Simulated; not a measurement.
## λ, α²F and ρ(T) of CuAu in the L10 ordering

The plan: relax CuAu in the L10 ordering, check its phonons, and, if the lattice is stable, compute its Eliashberg function and ρ(T).

Main program and level: unnamed code; DFT PBE, scalar-relativistic, plane waves, PAW, in the first sound run; inputs show where later runs differ.

### Step 1. Starting point

The structure is tetragonal, space group P4/mmm (No. 123). The conventional cell has a = 2.729 Å, b = 2.729 Å, c = 3.859 Å, α = 90.00°, β = 90.00°, γ = 90.00°. Au has 4 Au at 2.73 Å and 8 Cu at 2.73 Å nearest. Nearest to Cu lie 4 Cu at 2.73 Å and 8 Au at 2.73 Å. Farther neighbours are not listed.

### Step 2. Relaxing cell and atoms

Lattice constant and positions set the bands and the force constants, so the cell is relaxed first.

Input file input.yaml:

```yaml
crystal:
  lattice:
    - [2.72894, 0.0, 0.0]
    - [0.0, 2.72894, 0.0]
    - [0.0, 0.0, 3.85933]
  atoms:
    - { symbol: Au, position: [0.0, 0.0, 0.0] }
    - { symbol: Cu, position: [0.5, 0.5, 0.5] }
kpoints:
  mp_grid: { grid: [10, 10, 8] }
hamiltonian:
  xc: pbe
scf:
  occupations: { method: gaussian, width: 0.1 }
output:
  forces: true
  stress: true
  eigenvalues: true
  write_density: true
  write_potential: true
  elf: true
  volumetric_format: npy
relax:
  adjacent_minimum: "off"
  f_tol: 0.005
  max_steps: 80
  cell: { stress_tol: 0.05 }
```

On the command line:

```bash
> dft run input.yaml --threads 4 --pin off --max-ram 8192MiB --backend cpu --events-out ev --progress --plain --runs-dir out
```

Numbers of over 12 decimals in the logs are rounded to 6 here.

Output:

```text
Engine: dft, aarch64-unknown-linux-gnu
Pseudopotentials: kind: paw
Pseudopotential: Au, paw, valence charge 19, recommended cutoff 420 eV (normal), Au.paw
Pseudopotential: Cu, paw, valence charge 19, recommended cutoff 420 eV (normal), Cu.paw
Functional definition: PBE
  parameter kappa = 0.804
  parameter beta = 0.066725
  exchange = pbe_x(kappa = kappa, mu = beta*pi^2/3)
  correlation = pbe_c(beta = beta)
Crystal: 2 atoms, lattice volume = 28.741 Å³
Basis set: ecut = 420 eV, 569 PW (Γ), exchange–correlation on 40×40×54 points (8 copies of the dense FFT grid, shifted against one another)
Bands: 23, of which v1, the nominal top of the filled ones, is band 19 counted from 1 (18 counted from 0)
Symmetry: 16 space group operations
Space group: P4/mmm (ITA 123), of the structure as read, at distance tolerance 3.1e-5 Å
k-points: 105 of 800
Non-local potential: Au, projectors of the file, l = 0: 3, l = 1: 2, l = 2: 2, l = 3: 1
Non-local potential: Cu, projectors of the file, l = 0: 3, l = 1: 2, l = 2: 3, l = 3: 1
PAW form: soft (Blöchl's): semilocal exchange-correlation on the pseudo side does not see the compensation charge
PAW one-centre angular grid: Au, 590 points (default); XC on 64 Gauss nodes
PAW one-centre angular grid: Cu, 590 points (default); XC on 64 Gauss nodes
Initial density: superposition of atomic densities (neutral atoms: chi_scale 0, normalization atom), corrected by the library's trained network
Initial wavefunctions: pseudopotential atomic-orbital guess
Functional: x = pbe(κ = 0.804, μ = 0.219515), c = pbe(β = 0.066725)
SCF iter   1: F=—  HF=-19774.545152 eV  |F-HF|=—  |Δ(HF+E_count)|=         —  Δρ=2.40e-3  dr2=8.18e-4  ethr=1.77e-3  ⟨swp⟩=5.0  Hψ=9070  notcnv=0
preconditioner: auto → Kerker (q_TF=auto, 2.858 Å⁻¹)  [metal: Δε(μ)=0.032 eV  Ē_g=10.796 eV  σ=0.100 eV  W_gap=0.17  n_scr=14 (ndim 8)  ℏωp=32.5 eV  f_vac=0.000  D(μ)=0.69/eV (n_scr^D=2)]
SCF iter   2: F=—  HF=-19774.545670 eV  |F-HF|=—  |Δ(HF+E_count)|=   5.17e-4  Δρ=1.23e-3  dr2=2.08e-4  ethr=2.15e-6  ⟨swp⟩=2.0  Hψ=4717  notcnv=0
SCF iter   3: F=—  HF=-19774.545754 eV  |F-HF|=—  |Δ(HF+E_count)|=   8.43e-5  Δρ=3.68e-4  dr2=3.04e-5  ethr=5.48e-7  ⟨swp⟩=2.4  Hψ=3324  notcnv=0
SCF iter   4: F=—  HF=-19774.545753 eV  |F-HF|=—  |Δ(HF+E_count)|=   1.13e-6  Δρ=9.57e-5  dr2=1.86e-6  ethr=8.00e-8  ⟨swp⟩=2.0  Hψ=2942  notcnv=0
SCF iter   5: F=—  HF=-19774.545753 eV  |F-HF|=—  |Δ(HF+E_count)|=   4.46e-7  Δρ=2.32e-5  dr2=8.98e-8  ethr=4.90e-9  ⟨swp⟩=2.2  Hψ=4084  notcnv=0
SCF iter   6: F=-19774.545753 eV  HF=-19774.545753 eV  |F-HF|=1.61e-8  |Δ(HF+E_count)|=   2.18e-8  Δρ=9.82e-6  dr2=1.92e-8  ethr=2.36e-10  ⟨swp⟩=7.8  Hψ=14589  notcnv=0
SCF 1 converged in 6 iterations: F = -19774.545753 eV  dr2 = 1.92e-8
  greatest PAW one-centre occupation: 1.000 electrons in one spin orbital (limit 2), on the Au atom at site 0 (counted from 0), in its partial waves of l = 0
relax step   1: F+E_penalty+E_count = -19774.54575314 eV  Δ(F+E_penalty+E_count) = +0.000e0 eV  max|allowed force component| = 1.045e-28 eV/Å  Δτ_max = 0.0000 Å  P = +7.473 GPa  Ω = 28.741 Å³  (6 SCF iters, dr2 threshold 1.00e-7 eV, accepted)
Crystal: 2 atoms, lattice volume = 30.537 Å³
Basis set: ecut = 420 eV, 617 PW (Γ), exchange–correlation on 40×40×54 points (8 copies of the dense FFT grid, shifted against one another)
Initial density: handed on by an earlier stage of this run
Initial wavefunctions: those handed on with the density
iter 1 solved again at ethr=1.63e-4 eV; its pass at ethr=3.10e-3 eV (dr2=6.20e-2 eV) is discarded
SCF iter   1: F=—  HF=-19774.600114 eV  |F-HF|=—  |Δ(HF+E_count)|=         —  Δρ=1.07e-2  dr2=6.21e-2  ethr=1.63e-4  ⟨swp⟩=1.2  Hψ=12458  notcnv=0
preconditioner: auto → Kerker (q_TF=auto, 2.830 Å⁻¹)  [metal: Δε(μ)=0.025 eV  Ē_g=10.342 eV  σ=0.100 eV  W_gap=0.14  n_scr=14 (ndim 8)  ℏωp=31.5 eV  f_vac=0.000  D(μ)=0.75/eV (n_scr^D=2)]
SCF iter   2: F=—  HF=-19774.590570 eV  |F-HF|=—  |Δ(HF+E_count)|=   9.54e-3  Δρ=5.90e-3  dr2=2.19e-2  ethr=1.63e-4  ⟨swp⟩=1.0  Hψ=2415  notcnv=0
SCF iter   3: F=—  HF=-19774.585484 eV  |F-HF|=—  |Δ(HF+E_count)|=   5.09e-3  Δρ=1.32e-3  dr2=9.52e-4  ethr=5.76e-5  ⟨swp⟩=1.9  Hψ=2837  notcnv=0
SCF iter   4: F=—  HF=-19774.585305 eV  |F-HF|=—  |Δ(HF+E_count)|=   1.79e-4  Δρ=6.56e-4  dr2=9.41e-5  ethr=2.51e-6  ⟨swp⟩=2.1  Hψ=3896  notcnv=0
SCF iter   5: F=—  HF=-19774.585298 eV  |F-HF|=—  |Δ(HF+E_count)|=   6.67e-6  Δρ=3.84e-4  dr2=3.92e-5  ethr=2.48e-7  ⟨swp⟩=2.0  Hψ=4312  notcnv=0
SCF iter   6: F=—  HF=-19774.585289 eV  |F-HF|=—  |Δ(HF+E_count)|=   9.37e-6  Δρ=6.51e-5  dr2=1.74e-6  ethr=1.03e-7  ⟨swp⟩=2.0  Hψ=2969  notcnv=0
SCF iter   7: F=-19774.585289 eV  HF=-19774.585289 eV  |F-HF|=6.47e-8  |Δ(HF+E_count)|=   2.07e-7  Δρ=2.02e-5  dr2=1.76e-7  ethr=5.26e-10  ⟨swp⟩=6.5  Hψ=16648  notcnv=0
SCF 2 converged in 7 iterations: F = -19774.585289 eV  dr2 = 1.76e-7
relax step   2: F+E_penalty+E_count = -19774.58528867 eV  Δ(F+E_penalty+E_count) = -3.954e-2 eV  max|allowed force component| = 2.958e-31 eV/Å  Δτ_max = 0.0000 Å  P = -2.082 GPa  Ω = 30.537 Å³  energy of the carried Pulay correction = -9.930e-4 eV  (7 SCF iters, dr2 threshold 2.00e-7 eV, accepted)
Crystal: 2 atoms, lattice volume = 30.222 Å³
Basis set: ecut = 420 eV, 601 PW (Γ), exchange–correlation on 40×40×54 points (8 copies of the dense FFT grid, shifted against one another)
iter 1 solved again at ethr=2.08e-6 eV; its pass at ethr=3.10e-3 eV (dr2=7.91e-4 eV) is discarded
SCF iter   1: F=—  HF=-19774.592597 eV  |F-HF|=—  |Δ(HF+E_count)|=         —  Δρ=1.78e-3  dr2=6.79e-4  ethr=2.08e-6  ⟨swp⟩=2.0  Hψ=14009  notcnv=0
preconditioner: auto → Kerker (q_TF=auto, 2.834 Å⁻¹)  [metal: Δε(μ)=0.014 eV  Ē_g=10.349 eV  σ=0.100 eV  W_gap=0.08  n_scr=14 (ndim 8)  ℏωp=31.7 eV  f_vac=0.000  D(μ)=0.92/eV (n_scr^D=6)]
SCF iter   2: F=—  HF=-19774.592460 eV  |F-HF|=—  |Δ(HF+E_count)|=   1.37e-4  Δρ=8.49e-4  dr2=1.93e-4  ethr=1.79e-6  ⟨swp⟩=1.9  Hψ=3303  notcnv=0
SCF iter   3: F=—  HF=-19774.592410 eV  |F-HF|=—  |Δ(HF+E_count)|=   4.94e-5  Δρ=4.15e-4  dr2=3.16e-5  ethr=5.08e-7  ⟨swp⟩=2.6  Hψ=3584  notcnv=0
SCF iter   4: F=—  HF=-19774.592403 eV  |F-HF|=—  |Δ(HF+E_count)|=   7.45e-6  Δρ=1.02e-4  dr2=2.45e-6  ethr=8.31e-8  ⟨swp⟩=2.3  Hψ=3549  notcnv=0
SCF iter   5: F=—  HF=-19774.592403 eV  |F-HF|=—  |Δ(HF+E_count)|=   1.40e-7  Δρ=3.26e-5  dr2=3.77e-7  ethr=6.44e-9  ⟨swp⟩=1.5  Hψ=2873  notcnv=0
SCF iter   6: F=-19774.592403 eV  HF=-19774.592403 eV  |F-HF|=1.69e-8  |Δ(HF+E_count)|=   6.30e-9  Δρ=5.67e-6  dr2=1.26e-8  ethr=5.26e-10  ⟨swp⟩=8.2  Hψ=15461  notcnv=0
SCF 3 converged in 6 iterations: F = -19774.592403 eV  dr2 = 1.26e-8
relax step   3: F+E_penalty+E_count = -19774.59240295 eV  Δ(F+E_penalty+E_count) = -7.114e-3 eV  max|allowed force component| = 3.787e-29 eV/Å  Δτ_max = 0.0000 Å  P = -0.749 GPa  Ω = 30.222 Å³  energy of the carried Pulay correction = -8.262e-4 eV  (6 SCF iters, dr2 threshold 2.00e-7 eV, accepted)
[...]
relax step   4: F+E_penalty+E_count = -19774.60380441 eV  Δ(F+E_penalty+E_count) = -1.140e-2 eV  max|allowed force component| = 2.169e-30 eV/Å  Δτ_max = 0.0000 Å  P = +2.379 GPa  Ω = 29.566 Å³  energy of the carried Pulay correction = -4.794e-4 eV  (7 SCF iters, dr2 threshold 2.00e-7 eV, accepted)
[...]
relax step   5: F+E_penalty+E_count = -19774.60844197 eV  Δ(F+E_penalty+E_count) = -4.638e-3 eV  max|allowed force component| = 2.958e-30 eV/Å  Δτ_max = 0.0000 Å  P = +1.743 GPa  Ω = 29.684 Å³  energy of the carried Pulay correction = -5.482e-4 eV  (6 SCF iters, dr2 threshold 2.00e-7 eV, accepted)
[...]
relax step   6: F+E_penalty+E_count = -19774.61039417 eV  Δ(F+E_penalty+E_count) = -1.952e-3 eV  max|allowed force component| = 2.524e-29 eV/Å  Δτ_max = 0.0000 Å  P = +0.106 GPa  Ω = 30.006 Å³  energy of the carried Pulay correction = -7.261e-4 eV  (6 SCF iters, dr2 threshold 2.00e-7 eV, accepted)
[...]
relax step   7: F+E_penalty+E_count = -19774.61043420 eV  Δ(F+E_penalty+E_count) = -4.002e-5 eV  max|allowed force component| = 1.282e-30 eV/Å  Δτ_max = 0.0000 Å  P = +0.007 GPa  Ω = 30.030 Å³  energy of the carried Pulay correction = -7.386e-4 eV  (6 SCF iters, dr2 threshold 1.25e-7 eV, accepted)
[...]
relax step   8: F+E_penalty+E_count = -19774.61139644 eV  Δ(F+E_penalty+E_count) = -9.622e-4 eV  max|allowed force component| = 7.593e-30 eV/Å  Δτ_max = 0.0000 Å  P = +0.068 GPa  Ω = 30.030 Å³  stress off target by 1.02e-1 GPa  SCF on the basis re-selected at this cell (its energy is not comparable with the rows above)  (7 SCF iters)
[...]
relax step   9: F+E_penalty+E_count = -19774.61140794 eV  Δ(F+E_penalty+E_count) = -1.150e-5 eV  max|allowed force component| = 1.607e-29 eV/Å  Δτ_max = 0.0000 Å  P = +0.007 GPa  Ω = 30.042 Å³  energy of the carried Pulay correction = -5.464e-6 eV  (6 SCF iters, accepted)
iter 1 solved again at ethr=5.11e-9 eV; its pass at ethr=3.10e-3 eV (dr2=1.94e-6 eV) is discarded
SCF iter   1: F=—  HF=-19774.611447 eV  |F-HF|=—  |Δ(HF+E_count)|=         —  Δρ=3.30e-6  dr2=5.11e-10  ethr=5.11e-9  ⟨swp⟩=3.2  Hψ=16284  notcnv=0
preconditioner: auto → none  [insulator: Δε(μ)=0.162 eV  Ē_g=10.406 eV  σ=0.100 eV  W_gap=0.55  n_scr=14 (ndim 8)  ℏωp=31.8 eV  f_vac=0.000  D(μ)=0.26/eV (n_scr^D=0)  ε∞_Penn≈10.3]
SCF iter   2: F=—  HF=-19774.611411 eV  |F-HF|=—  |Δ(HF+E_count)|=   3.64e-5  Δρ=1.69e-6  dr2=1.40e-10  ethr=1.35e-12  ⟨swp⟩=3.1  Hψ=5576  notcnv=0
SCF iter   3: F=—  HF=-19774.611411 eV  |F-HF|=—  |Δ(HF+E_count)|=  2.44e-10  Δρ=5.91e-7  dr2=2.54e-11  ethr=1.00e-12  ⟨swp⟩=2.3  Hψ=3452  notcnv=0
iter 4 did not close the SCF: its close was put off for the readings that it lacked (scf_convergence_deferred on its scf_iter line)
SCF iter   4: F=-19774.611411 eV  HF=-19774.611411 eV  |F-HF|=7.28e-12  |Δ(HF+E_count)|=  4.73e-11  Δρ=8.65e-8  dr2=4.01e-13  ethr=1.00e-12  ⟨swp⟩=1.0  Hψ=2415  notcnv=0
iter 5 did not close the SCF: its close was put off for the readings that it lacked (scf_convergence_deferred on its scf_iter line)
SCF iter   5: F=-19774.611411 eV  HF=-19774.611411 eV  |F-HF|=7.28e-12  |Δ(HF+E_count)|=  7.28e-12  Δρ=2.84e-8  dr2=5.60e-14  ethr=1.00e-12  ⟨swp⟩=1.0  Hψ=2415  notcnv=0
iter 6 did not close the SCF: its close was put off for the readings that it lacked (scf_convergence_deferred on its scf_iter line)
SCF iter   6: F=-19774.611411 eV  HF=-19774.611411 eV  |F-HF|=7.28e-12  |Δ(HF+E_count)|=    0.00e0  Δρ=7.34e-9  dr2=6.03e-15  ethr=1.00e-12  ⟨swp⟩=1.0  Hψ=2415  notcnv=0
iter 7 did not close the SCF: its close was put off for the readings that it lacked (scf_convergence_deferred on its scf_iter line)
SCF iter   7: F=-19774.611411 eV  HF=-19774.611411 eV  |F-HF|=0.00e0  |Δ(HF+E_count)|=    0.00e0  Δρ=3.00e-9  dr2=7.25e-16  ethr=1.00e-12  ⟨swp⟩=1.0  Hψ=2415  notcnv=0
SCF iter   8: F=-19774.611411 eV  HF=-19774.611411 eV  |F-HF|=0.00e0  |Δ(HF+E_count)|=    0.00e0  Δρ=8.07e-10  dr2=5.43e-17  ethr=1.00e-12  ⟨swp⟩=2.0  Hψ=6242  notcnv=0
SCF 10 converged in 8 iterations: F = -19774.611411 eV  dr2 = 5.43e-17
relax step  10: F+E_penalty+E_count = -19774.61141073 eV  Δ(F+E_penalty+E_count) = -2.791e-6 eV  max|allowed force component| = 1.509e-29 eV/Å  Δτ_max = 0.0000 Å  P = +0.007 GPa  Ω = 30.042 Å³  stress off target by 8.34e-3 GPa  SCF on the basis re-selected at this cell (its energy is not comparable with the rows above)  (8 SCF iters)
basis re-selected at this cell: Δ(F+E_penalty+E_count) = -2.791e-6 eV, ΔP = -0.000 GPa vs the last step (what re-selecting the basis moved, of the pressure what is left beyond the Pulay correction that the steps carried, after the strain that the cell walked since its last selection, with what the two solves' SCF thresholds leave and, on support functions, any second-order correction that the steps lacked; it is no m [...]
SCF converged after 8 iterations
Free energy (F): -19774.611411 eV
Harris-Foulkes:  -19774.611411 eV  (|F-HF|=0.00e0)
Internal energy: -19774.610091 eV  (E = F + TS)
E sigma→0 (E₀):  -19774.610751 eV
Entropy (-TS):   -0.001320 eV (-0.660 meV/atom)
Fermi energy:    18.132187 eV
--- Per-component energies (eV) ---
  E_band       = -582.293839
  E_kinetic    = 903.761753
  E_local      = -6000.360067  (includes V_loc(G=0)·N_el)
  E_nonlocal   = 468.565157
  E_hartree    = 2628.638567
  E_xc         = -316.892400
  E_vxc        = -389.909076  (∫ρ·V_xc dr)
  E_paw        = -11373.877291  (= ΣΔE_a)
  E_vpaw       = -821.630432  (= ΣTr[D̂ρ^β])
  E_aug_tail   = 0.001693  (compensation charges beyond the density's cutoff)
  E_ewald      = -6084.447502
  E_smearing   = -0.001320  (= −TS)
  E_closure    = -0.000000  (closes the sum)
  Σ components = -19774.611411   (vs F -19774.611411, Δ=0.00e0)
--- Forces (eV/Å), atoms counted from 1 ---
  atom   1  Au     0.00000000     0.00000000     0.00000000
  atom   2  Cu     0.00000000    -0.00000000     0.00000000
  max |Σ_I F_I| component: 3.29e-29 eV/Å
--- Stress (GPa, compression-positive) ---
        0.008340      -0.000000       0.000000
       -0.000000       0.008340      -0.000000
        0.000000      -0.000000       0.003763
  P = ⅓ Tr σ = 0.0068 GPa (0.068 kbar)
--- Band table (eV; the first three rows and the last of 105) ---
  k-point 0: bands = [... 15 lower, 16.2157, 16.5736, 16.7650, 16.7650, 21.3881, 27.2004, 27.2004, 27.2447]
  k-point 1: bands = [... 15 lower, 16.1773, 16.5306, 16.6354, 16.6354, 20.1443, 27.6035, 27.6035, 28.8013]
  k-point 2: bands = [... 15 lower, 16.0582, 16.3280, 16.3280, 16.4161, 18.0207, 28.7252, 28.7252, 31.8323]
  k-point 104: bands = [... 15 lower, 16.1813, 16.3311, 16.5281, 23.0818, 23.6075, 23.6423, 23.6423, 24.6817]
--- Relaxed structure (8 steps of the walk, 8 accepted, 2 SCFs on fresh bases) ---
  F+E_penalty+E_count = -19774.61141073 eV   max|allowed force component| = 1.509e-29 eV/Å   (the final SCF, on the basis selected at the relaxed cell)
  cell:  # Å, volume = 30.0424 Å³
    - [2.909826, 0, 0]
    - [0, 2.909826, 0]
    - [0, 0, 3.548139]
  atoms:
    - { symbol: Au, position: [0, 0, 0] }
    - { symbol: Cu, position: [0.5, 0.5, 0.500000] }
```

Elapsed: 13 s, on 4 threads of Arm Neoverse V1, shared host; peak memory 0.4 GiB; 46 s of CPU time.

Step by step:

```
step  energy less that of the first step (eV)  largest force component (eV/Å)  pressure (GPa)  volume (Å³)
   1                                   0.0000                          0.0000            7.47        28.74
   2                                  -0.0395                          0.0000           -2.08        30.54
   3                                  -0.0467                          0.0000           -0.75        30.22
   4                                  -0.0581                          0.0000            2.38        29.57
   5                                  -0.0627                          0.0000            1.74        29.68
   6                                  -0.0646                          0.0000            0.11        30.01
   7                                  -0.0647                          0.0000            0.01        30.03
  8*                                  -0.0656                          0.0000            0.07        30.03
   9                                  -0.0657                          0.0000            0.01        30.04
 10*                                  -0.0657                          0.0000            0.01        30.04
```

Relaxation steps marked * repeat the geometry before them on a plane-wave basis chosen anew for their cell, so energy and pressure can jump there.

Forces are held to the 16 operations that the run works with; a distortion that breaks them can't arise in this run.

```
conventional cell, symmetrised  before  after  change
                         a (Å)   2.729  2.910  +6.6 %
                         b (Å)   2.729  2.910  +6.6 %
                         c (Å)   3.859  3.548  -8.1 %
              volume (Å³/atom)   14.37  15.02  +4.5 %
```

Final coordinates:

```cif
data_structure
_symmetry_space_group_name_H-M 'P 1'
_symmetry_Int_Tables_number 1
_cell_length_a 2.9098
_cell_length_b 2.9098
_cell_length_c 3.5481
_cell_angle_alpha 90.000
_cell_angle_beta 90.000
_cell_angle_gamma 90.000
_cell_volume 30.04
loop_
_atom_site_label
_atom_site_type_symbol
_atom_site_fract_x
_atom_site_fract_y
_atom_site_fract_z
_atom_site_occupancy
Au1 Au 0.00000 0.00000 0.00000 1
Cu2 Cu 0.50000 0.50000 0.50000 1
```

Numbers from this step:

| Property | Result |
| --- | --- |
| pressure | 0.006815 GPa |
| volume per atom | 15.02 Å³ |
| metallic on mesh | yes |
| gap on the k-mesh | 0 eV |

ELF in the ac plane at fractional y = 0.500, with atoms of Cu within 0.2 Å of it. It is the smooth field of the valence electrons, not physical close to the nuclei.

Values, 17 rows by 15 columns, each cell a mean:
```
0.22 0.22 0.22 0.21 0.20 0.18 0.16 0.15 0.15 0.16 0.18 0.20 0.21 0.22 0.22
0.23 0.22 0.22 0.22 0.20 0.18 0.16 0.15 0.15 0.16 0.18 0.20 0.22 0.22 0.22
0.23 0.23 0.23 0.21 0.19 0.17 0.15 0.14 0.14 0.15 0.17 0.19 0.21 0.23 0.23
0.23 0.23 0.22 0.19 0.16 0.14 0.14 0.15 0.15 0.14 0.14 0.16 0.19 0.22 0.23
0.23 0.22 0.19 0.16 0.15 0.16 0.18 0.20 0.20 0.18 0.16 0.15 0.16 0.19 0.22
0.21 0.20 0.16 0.14 0.16 0.20 0.27 0.34 0.34 0.27 0.20 0.16 0.14 0.16 0.20
0.20 0.18 0.15 0.15 0.19 0.27 0.45 0.61 0.61 0.45 0.27 0.19 0.15 0.15 0.18
0.18 0.16 0.14 0.16 0.21 0.34 0.64 0.85 0.85 0.64 0.34 0.21 0.16 0.14 0.16
0.18 0.16 0.14 0.16 0.21 0.35 0.65 0.85 0.85 0.65 0.35 0.21 0.16 0.14 0.16
0.19 0.18 0.15 0.15 0.19 0.27 0.46 0.63 0.63 0.46 0.27 0.19 0.15 0.15 0.18
0.21 0.20 0.16 0.14 0.16 0.20 0.28 0.35 0.35 0.28 0.20 0.16 0.14 0.16 0.20
0.22 0.22 0.19 0.16 0.15 0.16 0.19 0.21 0.21 0.19 0.16 0.15 0.16 0.19 0.22
0.23 0.23 0.22 0.19 0.16 0.15 0.15 0.15 0.15 0.15 0.15 0.16 0.19 0.22 0.23
0.23 0.23 0.23 0.21 0.19 0.16 0.15 0.14 0.14 0.15 0.16 0.19 0.21 0.23 0.23
0.23 0.22 0.22 0.22 0.20 0.18 0.16 0.15 0.15 0.16 0.18 0.20 0.22 0.22 0.22
0.22 0.22 0.22 0.21 0.20 0.18 0.16 0.15 0.15 0.16 0.18 0.20 0.21 0.22 0.22
0.22 0.22 0.22 0.21 0.20 0.18 0.16 0.15 0.15 0.16 0.18 0.20 0.21 0.22 0.22
```
Columns run along a (2.9 Å), rows up along c (3.5 Å). Atoms in or near the plane, at fractional coordinates: Cu at (0.50, 0.50).

Electrostatic potential energy in the ac plane at fractional y = 0.500, with atoms of Cu within 0.2 Å of it. With pseudopotentials it is smooth inside the atoms' cores, unlike the true potential.

Ten even steps from '0' (-36 eV) to '9' (21 eV):
```
999999999999999
999999999999999
999999999999999
999999888899999
999998666689999
999975322357999
999852000025899
999741000014799
999730000003799
999741000014799
999852000025899
999975322357999
999998666689999
999999888899999
999999999999999
999999999999999
999999999999999
999999999999999
```
Columns run along a (2.9 Å; values clipped at the 3rd and 97th percentile), rows up along c (3.5 Å). Atoms in or near the plane, at fractional coordinates: Cu at (0.50, 0.50).

Valence density in the ac plane at fractional y = 0.500, with atoms of Cu within 0.2 Å of it. It is the smooth field of the valence electrons, not physical close to the nuclei.

Values in e/Å³, 17 rows by 15 columns, each cell a mean:
```
 0  0  0  0  0  0  0  0  0  0  0  0  0  0  0
 0  0  0  0  0  0  0  0  0  0  0  0  0  0  0
 0  0  0  0  0  0  0  0  0  0  0  0  0  0  0
 0  0  0  0  0  0  0  1  1  0  0  0  0  0  0
 0  0  0  0  0  1  1  2  2  1  1  0  0  0  0
 0  0  0  0  1  2  4  7  7  4  2  1  0  0  0
 0  0  0  0  1  4 13 25 25 13  4  1  0  0  0
 0  0  0  1  2  7 24 48 48 24  7  2  1  0  0
 0  0  0  1  2  8 25 49 49 25  8  2  1  0  0
 0  0  0  0  1  5 14 26 26 14  5  1  0  0  0
 0  0  0  0  1  2  5  8  8  5  2  1  0  0  0
 0  0  0  0  0  1  1  2  2  1  1  0  0  0  0
 0  0  0  0  0  0  0  1  1  0  0  0  0  0  0
 0  0  0  0  0  0  0  0  0  0  0  0  0  0  0
 0  0  0  0  0  0  0  0  0  0  0  0  0  0  0
 0  0  0  0  0  0  0  0  0  0  0  0  0  0  0
 0  0  0  0  0  0  0  0  0  0  0  0  0  0  0
```
Columns run along a (2.9 Å), rows up along c (3.5 Å). Atoms in or near the plane, at fractional coordinates: Cu at (0.50, 0.50).

The largest force is now zero by symmetry and the largest stress component 0.0083 GPa.

[end of part 1 of 5]

[Logs are printed without paths, hosts, clocks, repeated set-up lines and the standing remarks that a program may print on its own settings, such as how far it seeks lower states.]

[Hosts, paths, dates, database ids (printed as entryN), source tags and the programs' standing remarks are cut or masked in the printed files.]
